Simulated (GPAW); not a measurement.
## MnGa3As4 (GaAs16x211 Mn2 nn): parallel and opposed starts

Aim: find out whether MnGa3As4 (GaAs16x211 Mn2 nn) carries moments, and which collinear order costs least.

Calculated with GPAW 26.7.0; PBE; plane waves with GPAW's PAW setups, scalar-relativistic.

### Step 1. The starting structure

Symmetry: P-4m2, No. 115, tetragonal system. Conventional cell: a = 3.997 Å, b = 3.997 Å, c = 11.306 Å, α = 90.00°, β = 90.00°, γ = 90.00°. Nearest to Mn lie 4 As at 2.45 Å. Nearest to As lie 2 Mn at 2.45 Å and 2 Ga at 2.45 Å. Ga has 4 As at 2.45 Å nearest. Nearest to As lie 4 Ga at 2.45 Å. Nearest to Ga lie 4 As at 2.45 Å. substitutional dopants on the host's lattice, its constants typed without a cited source, atoms not relaxed. Farther neighbours are not listed.

The cell is a made-up one and need not be a known phase.

### Step 2. Order 1, typed as ferro ++

The parallel start comes first: it fits the smallest cell, keeps the most symmetry and shows whether parallel moments form.

Contents of order1.py:

```python
import json
import numpy as np
from ase import Atoms
from ase.parallel import paropen, parprint
from gpaw import GPAW

atoms = Atoms(['Mn', 'As', 'Mn', 'As', 'Ga', 'As', 'Ga', 'As', 'Ga', 'As', 'Ga', 'As', 'Ga', 'As', 'Ga', 'As'],
    cell=[[11.306, 0.0, 0.0],
         [0.0, 5.653, 0.0],
         [0.0, 0.0, 5.653]],
    scaled_positions=[[0.0, 0.0, 0.0],
         [0.125, 0.25, 0.25],
         [0.0, 0.5, 0.5],
         [0.125, 0.75, 0.75],
         [0.25, 0.0, 0.5],
         [0.375, 0.25, 0.75],
         [0.25, 0.5, 0.0],
         [0.375, 0.75, 0.25],
         [0.5, 0.0, 0.0],
         [0.625, 0.25, 0.25],
         [0.5, 0.5, 0.5],
         [0.625, 0.75, 0.75],
         [0.75, 0.0, 0.5],
         [0.875, 0.25, 0.75],
         [0.75, 0.5, 0.0],
         [0.875, 0.75, 0.25]],
    pbc=True,
    magmoms=[4.5, 0.0, 4.5, 0.0, 0.0, 0.0, 0.0, 0.0, 0.0, 0.0, 0.0, 0.0, 0.0, 0.0, 0.0, 0.0])
atoms.calc = GPAW(mode={'name': 'pw', 'ecut': 450},
    xc='PBE',
    kpts={'size': (3, 5, 5), 'gamma': True},
    occupations={'name': 'fermi-dirac', 'width': 0.05},
    convergence={'density': 1e-05, 'energy': 1e-05},
    maxiter=200,
    mixer={'name': 'pulay', 'beta': 0.05, 'nmaxold': 6, 'weight': 50},
    symmetry={'tolerance': 1e-4},
    txt='order1.txt')
e = atoms.get_potential_energy(force_consistent=True)
res = {'free_energy': e, 'energy_sigma0': atoms.get_potential_energy(), 'fermi_energy': atoms.calc.get_fermi_level()}
res['moments'] = atoms.get_magnetic_moments().tolist()
res['total'] = atoms.get_magnetic_moment()
parprint('site moments (muB):', np.round(res['moments'], 3))
parprint(f"total moment: {res['total']:.3f} muB")
parprint(f'free energy: {e:.6f} eV')
atoms.calc.write('order1.gpw')
with paropen('results.json', 'w') as f:
    json.dump(res, f)
```

Started as:

```sh
OMP_NUM_THREADS=1 mpirun -n 4 gpaw python order1.py > order1.log
```

Numbers of over 12 decimals in the logs are rounded to 6 here.

The log of the run:

```text
site moments (muB): [ 3.609 -0.063  3.609 -0.063  0.031 -0.     0.031 -0.     0.006 -0.
  0.006 -0.     0.031 -0.063  0.031 -0.063]
total moment: 8.000 muB
free energy: -77.134016 eV

--- order1.txt ---
Input parameters:
  mode=PW(ecut=450),
  convergence={'density': 1e-05, 'energy': 1e-05},
  kpts=MonkhorstPack(size=(3, 5, 5), gamma=True),
  maxiter=200,
  mixer=Pulay(name='pulay', nmaxold=6, beta=0.05, weight=50, sigma=0.015, g_ss=None),
  occupations=Occupations(name='fermi-dirac', width=0.05),
  symmetry=Symmetry(tolerance=0.0001),
  xc=XC(name='PBE')

Diagonalizing LCAO Hamiltonian
Converting LCAO to pw mode
    .---------------------------.
   /|                           |
  / |  As            As         |
 *  |                           |
 |  |       As            As    |
 |Mn|            Ga             |
 |  |   Ga    As      Ga    As  |
 |  .---------------------------.
 | / As            As          /
 |/      Ga             Ga    /
 Mn------------Ga------------*

Atoms  # Å, Bohr magnetons
|    | symbol |        x |        y |        z |    initial magnetic moments |
|----|--------|----------|----------|----------|-----------------------------|
|  0 |     Mn | 0.000000 | 0.000000 | 0.000000 | ( 0.0000,  0.0000,  4.5000) |
|  1 |     As | 1.413250 | 1.413250 | 1.413250 | ( 0.0000,  0.0000,  0.0000) |
|  2 |     Mn | 0.000000 | 2.826500 | 2.826500 | ( 0.0000,  0.0000,  4.5000) |
|  3 |     As | 1.413250 | 4.239750 | 4.239750 | ( 0.0000,  0.0000,  0.0000) |
|  4 |     Ga | 2.826500 | 0.000000 | 2.826500 | ( 0.0000,  0.0000,  0.0000) |
|  5 |     As | 4.239750 | 1.413250 | 4.239750 | ( 0.0000,  0.0000,  0.0000) |
|  6 |     Ga | 2.826500 | 2.826500 | 0.000000 | ( 0.0000,  0.0000,  0.0000) |
|  7 |     As | 4.239750 | 4.239750 | 1.413250 | ( 0.0000,  0.0000,  0.0000) |
|  8 |     Ga | 5.653000 | 0.000000 | 0.000000 | ( 0.0000,  0.0000,  0.0000) |
|  9 |     As | 7.066250 | 1.413250 | 1.413250 | ( 0.0000,  0.0000,  0.0000) |
| 10 |     Ga | 5.653000 | 2.826500 | 2.826500 | ( 0.0000,  0.0000,  0.0000) |
| 11 |     As | 7.066250 | 4.239750 | 4.239750 | ( 0.0000,  0.0000,  0.0000) |
| 12 |     Ga | 8.479500 | 0.000000 | 2.826500 | ( 0.0000,  0.0000,  0.0000) |
| 13 |     As | 9.892750 | 1.413250 | 4.239750 | ( 0.0000,  0.0000,  0.0000) |
| 14 |     Ga | 8.479500 | 2.826500 | 0.000000 | ( 0.0000,  0.0000,  0.0000) |
| 15 |     As | 9.892750 | 4.239750 | 1.413250 | ( 0.0000,  0.0000,  0.0000) |

Unit cell  # Å
| periodic |         x |        y |        z |   lengths |    angles |
|----------|-----------|----------|----------|-----------|-----------|
|      yes | 11.306000 | 0.000000 | 0.000000 | 11.306000 | 90.000000 |
|      yes |  0.000000 | 5.653000 | 0.000000 |  5.653000 | 90.000000 |
|      yes |  0.000000 | 0.000000 | 5.653000 |  5.653000 | 90.000000 |

Number of symmetries: 8

BZ-sampling:
  Number of BZ points: 75
  Number of IBZ points: 12

  Monkhorst-Pack size: [3, 5, 5]
  Monkhorst-Pack shift: [0, 0, 0]

K-points  # in reciprocal-cell coordinates
|     |                                coordinates |     weight |
|-----|--------------------------------------------|------------|
|   0 | (  0.00000000,   0.00000000,   0.00000000) | 0.01333333 |
|   1 | (  0.00000000,   0.20000000,   0.00000000) | 0.05333333 |
|   2 | (  0.00000000,   0.20000000,   0.20000000) | 0.05333333 |
|   3 | (  0.00000000,   0.40000000,   0.00000000) | 0.05333333 |
|   4 | (  0.00000000,   0.40000000,   0.20000000) | 0.10666667 |
|   5 | (  0.00000000,   0.40000000,   0.40000000) | 0.05333333 |
|   6 | (  0.33333333,   0.00000000,   0.00000000) | 0.02666667 |
|   7 | (  0.33333333,   0.20000000,   0.00000000) | 0.10666667 |
|   8 | (  0.33333333,   0.20000000,   0.20000000) | 0.10666667 |
|   9 | (  0.33333333,   0.40000000,   0.00000000) | 0.10666667 |
| ... |                                            |            |
|  11 | (  0.33333333,   0.40000000,   0.40000000) | 0.10666667 |

Plane wave coefficients: 7847
Cutoff: 450.000000 eV

Spin-components: 2 (collinear spins)
Bands:           63
Projectors:      82
Spin-degeneracy: 1
Datatype:        complex128

Parallelization:
  kpt:    4
  domain: 1
  band:   1

Density:
  Valence electrons: 88.0
  Components: 2
  Grid points: [56 28 28]
  Charge: 0.0  # |e|

Potential:
  Grid points: [56 28 28]

species:
  Mn:
    name:    Manganese
    Z:       25.0
    valence: 15
    core:    10
    charge:  0.0  # [|e|]
    compensation charges:
      type: gauss
      rc: 0.38  # [Å]
      lmax: 2
    cutoffs:
      filter: 2.14  # [Å]
      core: 0.86  # [Å]
    projectors
    | kind |    occ | energy [eV] | rcut [Å] |
    |------|--------|-------------|----------|
    |   3s |  2.000 |     -85.859 |    1.275 |
    |   4s |  2.000 |      -5.106 |    1.275 |
    |   3p |  6.000 |     -54.597 |    1.281 |
    |   4p |  0.000 |      -1.371 |    1.281 |
    |   3d |  5.000 |      -6.771 |    1.138 |
    |    d |        |      20.441 |    1.138 |

    Using partial waves for Mn as LCAO basis

  As:
    name:    Arsenic
    Z:       33.0
    valence: 5
    core:    28
    charge:  0.0  # [|e|]
    compensation charges:
      type: gauss
      rc: 0.33  # [Å]
      lmax: 2
    cutoffs:
      filter: 1.87  # [Å]
      core: 2.96  # [Å]
    projectors
    | kind |    occ | energy [eV] | rcut [Å] |
    |------|--------|-------------|----------|
    |   4s |  2.000 |     -14.487 |    1.058 |
    |   4p |  3.000 |      -5.196 |    1.058 |
    |    s |        |      12.725 |    1.058 |
    |    p |        |      22.016 |    1.058 |
    |    d |        |       0.000 |    1.058 |

    Using partial waves for As as LCAO basis

  Ga:
    name:    Gallium
    Z:       31.0
    valence: 3
    core:    28
    charge:  0.0  # [|e|]
    compensation charges:
      type: gauss
      rc: 0.37  # [Å]
      lmax: 2
    cutoffs:
      filter: 2.06  # [Å]
      core: 4.17  # [Å]
    projectors
    | kind |    occ | energy [eV] | rcut [Å] |
    |------|--------|-------------|----------|
    |   4s |  2.000 |      -8.945 |    1.164 |
    |   4p |  1.000 |      -2.580 |    1.164 |
    |    s |        |      18.266 |    1.164 |
    |    p |        |      24.631 |    1.164 |
    |    d |        |       0.000 |    1.164 |

    Using partial waves for Ga as LCAO basis

Reference energy: -872359.994120  # eV

eigensolver:
  PPCG
  Converge bands: occupied
  niter=2

density mixing:
  Pulay-Mixer
  Linear mixing parameters: 0.05
  Old densities: 6
  Fourier metric: weight=50, sigma=0.015

occupation numbers:
  Fermi-Dirac:
    width: 0.0500  # eV

poisson solver:
  ecut: 3600.000000  # eV

xc functional:
  name: PBE with 2 nearest neighbor stencil

convergence criteria:
- Maximum integral of absolute [dens]ity change: 1e-05 electrons / valence electron
- Maximum [total energy] change in last 3 cyles: 1e-05 eV / valence electron
- Maximum integral of absolute [eigenst]ate change: 4e-08 eV^2 / valence electron
maximum number of iterations: 200

SCF iterations
|iter     |      energy | eigst |  dens |  magmom |
|---------|-------------|-------|-------|---------|
|iter:   1|       0s |  -77.607554 | +0.04 |       |  +9.0173|
|iter:   2|       5s |  -77.404457 | -1.57 | -0.95 |  +8.9664|
|iter:   3|      10s |  -77.162109 | -2.00 | -0.99 |  +8.8448|
|iter:   4|      16s |  -77.124372 | -1.42 | -1.06 |  +8.3026|
|iter:   5|      21s |  -77.118832 | -2.82 | -1.46 |  +8.2747|
|iter:   6|      27s |  -77.131391 | -2.61 | -1.51 |  +8.0881|
|iter:   7|      32s |  -77.113202 | -3.60 | -1.85 |  +8.1271|
|iter:   8|      38s |  -77.122613 | -2.91 | -1.81 |  +8.0067|
|iter:   9|      43s |  -77.121179 | -4.21 | -2.36 |  +8.0217|
|iter:  10|      49s |  -77.123187 | -4.10 | -2.36 |  +8.0022|
|iter:  11|      54s |  -77.123274 | -5.42 | -2.69 |  +8.0020|
|iter:  12|      60s |  -77.123909c| -4.73 | -2.72 |  +7.9984|
|iter:  13|      65s |  -77.124039c| -5.59 | -3.00 |  +7.9972|
|iter:  14|      71s |  -77.124121c| -5.74 | -3.11 |  +7.9973|
|iter:  15|      76s |  -77.124139c| -6.67 | -3.26 |  +7.9975|
|iter:  16|      81s |  -77.124178c| -6.22 | -3.30 |  +7.9981|
|iter:  17|      87s |  -77.124203c| -5.96 | -3.45 |  +7.9991|
|iter:  18|      92s |  -77.124204c| -7.43c| -3.76 |  +7.9993|
|iter:  19|      96s |  -77.124204c| -7.59c| -3.83 |  +7.9998|
|iter:  20|      99s |  -77.124205c| -7.93c| -3.92 |  +7.9999|
|iter:  21|     103s |  -77.124205c| -7.57c| -3.96 |  +8.0000|
|iter:  22|     109s |  -77.124208c| -7.40c| -4.01 |  +8.0000|
|iter:  23|     114s |  -77.124209c| -7.20 | -4.18 |  +8.0001|
|iter:  24|     117s |  -77.124209c| -8.02c| -4.47 |  +8.0000|
|iter:  25|     120s |  -77.124209c| -8.31c| -4.55 |  +8.0000|
|iter:  26|     122s |  -77.124209c| -7.73c| -4.59 |  +7.9999|
|iter:  27|     125s |  -77.124209c| -8.29c| -4.82 |  +7.9999|
|iter:  28|     128s |  -77.124209c| -8.48c| -4.84 |  +7.9999|
|iter:  29|     131s |  -77.124209c| -8.18c| -4.99 |  +7.9999|
|iter:  30|     133s |  -77.124209c| -8.57c| -5.27c|  +7.9999|

Converged in 30 steps
Energy contributions relative to reference atoms: (reference = -872359.994120)

Energy contributions:
  Kinetic:         199.421177
  Coulomb:        -177.582553
  Zero:              0.413619
  External:          0.000000
  Xc:              -99.366644
  Entropy:          -0.019615
  Spinorbit:         0.000000
  ----------------------------
  Free energy:     -77.134016
  Extrapolated:    -77.124209

dipole moment: (-50.694756, -55.990513, -55.990513)  # |e|*Ang

Total magnetic moment: (0.000000, 0.000000, 7.999882)

Local magnetic moments
|        x |        y |         z |
|----------|----------|-----------|
| 0.000000 | 0.000000 |  3.608774 |  # Mn   0
| 0.000000 | 0.000000 | -0.063189 |  # As   1
| 0.000000 | 0.000000 |  3.608774 |  # Mn   2
| 0.000000 | 0.000000 | -0.063189 |  # As   3
| 0.000000 | 0.000000 |  0.031104 |  # Ga   4
| 0.000000 | 0.000000 | -0.000269 |  # As   5
| 0.000000 | 0.000000 |  0.031104 |  # Ga   6
| 0.000000 | 0.000000 | -0.000269 |  # As   7
| 0.000000 | 0.000000 |  0.005810 |  # Ga   8
| 0.000000 | 0.000000 | -0.000269 |  # As   9
| 0.000000 | 0.000000 |  0.005810 |  # Ga  10
| 0.000000 | 0.000000 | -0.000269 |  # As  11
| 0.000000 | 0.000000 |  0.031104 |  # Ga  12
| 0.000000 | 0.000000 | -0.063189 |  # As  13
| 0.000000 | 0.000000 |  0.031104 |  # Ga  14
| 0.000000 | 0.000000 | -0.063189 |  # As  15

Fermi level: 4.857
Eigenvalues  # (at kpt = [0.000, 0.000, 0.000])
| band index |      eig [eV] | occ [0-1] |      eig [eV] | occ [0-1] |
|------------|---------------|-----------|---------------|-----------|
|          0 |       -76.432 |     1.000 |       -72.446 |     1.000 |
|        ... |               |           |               |           |
|         36 |         2.538 |     1.000 |         3.566 |     1.000 |
|         37 |         2.567 |     1.000 |         3.936 |     1.000 |
|         38 |         2.568 |     1.000 |         4.223 |     1.000 |
|         39 |         2.691 |     1.000 |         4.223 |     1.000 |
|         40 |         3.092 |     1.000 |         5.144 |     0.003 |
|         41 |         3.092 |     1.000 |         5.194 |     0.001 |
|         42 |         3.359 |     1.000 |         5.373 |     0.000 |
|         43 |         3.359 |     1.000 |         5.373 |     0.000 |
|         44 |         3.600 |     1.000 |         6.006 |     0.000 |
|         45 |         3.860 |     1.000 |         6.050 |     0.000 |
|         46 |         3.860 |     1.000 |         6.107 |     0.000 |
|         47 |         5.655 |     0.000 |         6.241 |     0.000 |
|         48 |         5.961 |     0.000 |         6.452 |     0.000 |
|         49 |         6.044 |     0.000 |         6.805 |     0.000 |
|         50 |         6.044 |     0.000 |         6.874 |     0.000 |
|        ... |               |           |               |           |
|         62 |         9.538 |     0.000 |         9.542 |     0.000 |

No gap
No difference between direct/indirect transitions
```

Run time: 2.4 min. Hardware: 4 MPI ranks of Arm Neoverse V2, shared host; peak memory 1.3 GiB; 9.5 min of CPU time.

Spin moment in the augmentation sphere by atom:

| atom | spin moment in the augmentation sphere (μB) |
| --- | --- |
| Mn1 | 3.61 |
| As2 | -0.06 |
| Mn3 | 3.61 |
| As4 | -0.06 |
| Ga5 | 0.03 |
| As6 | 0.00 |
| Ga7 | 0.03 |
| As8 | 0.00 |
| Ga9 | 0.01 |
| As10 | 0.00 |
| Ga11 | 0.01 |
| As12 | 0.00 |
| Ga13 | 0.03 |
| As14 | -0.06 |
| Ga15 | 0.03 |
| As16 | -0.06 |

Read from the output:

```yaml
magnetization: 8.000 μB
final_state: ferromagnetic
```

After 30 cycles the largest moment stands at 3.61 μB.

[end of part 1 of 2]

[Logs and program files are shortened in this print: banners, set-up blocks, solver, clock and traceback lines can be left out without a mark of their own.]

[Logs are printed without paths, hosts, clocks, repeated set-up lines and the standing remarks that a program may print on its own settings, such as how far it seeks lower states.]

[Hosts, paths, dates, database ids (printed as entryN), source tags and the programs' standing remarks are cut or masked in the printed files.]

[Where a cell is said to come from a database of computed structures, the database is the Materials Project.]
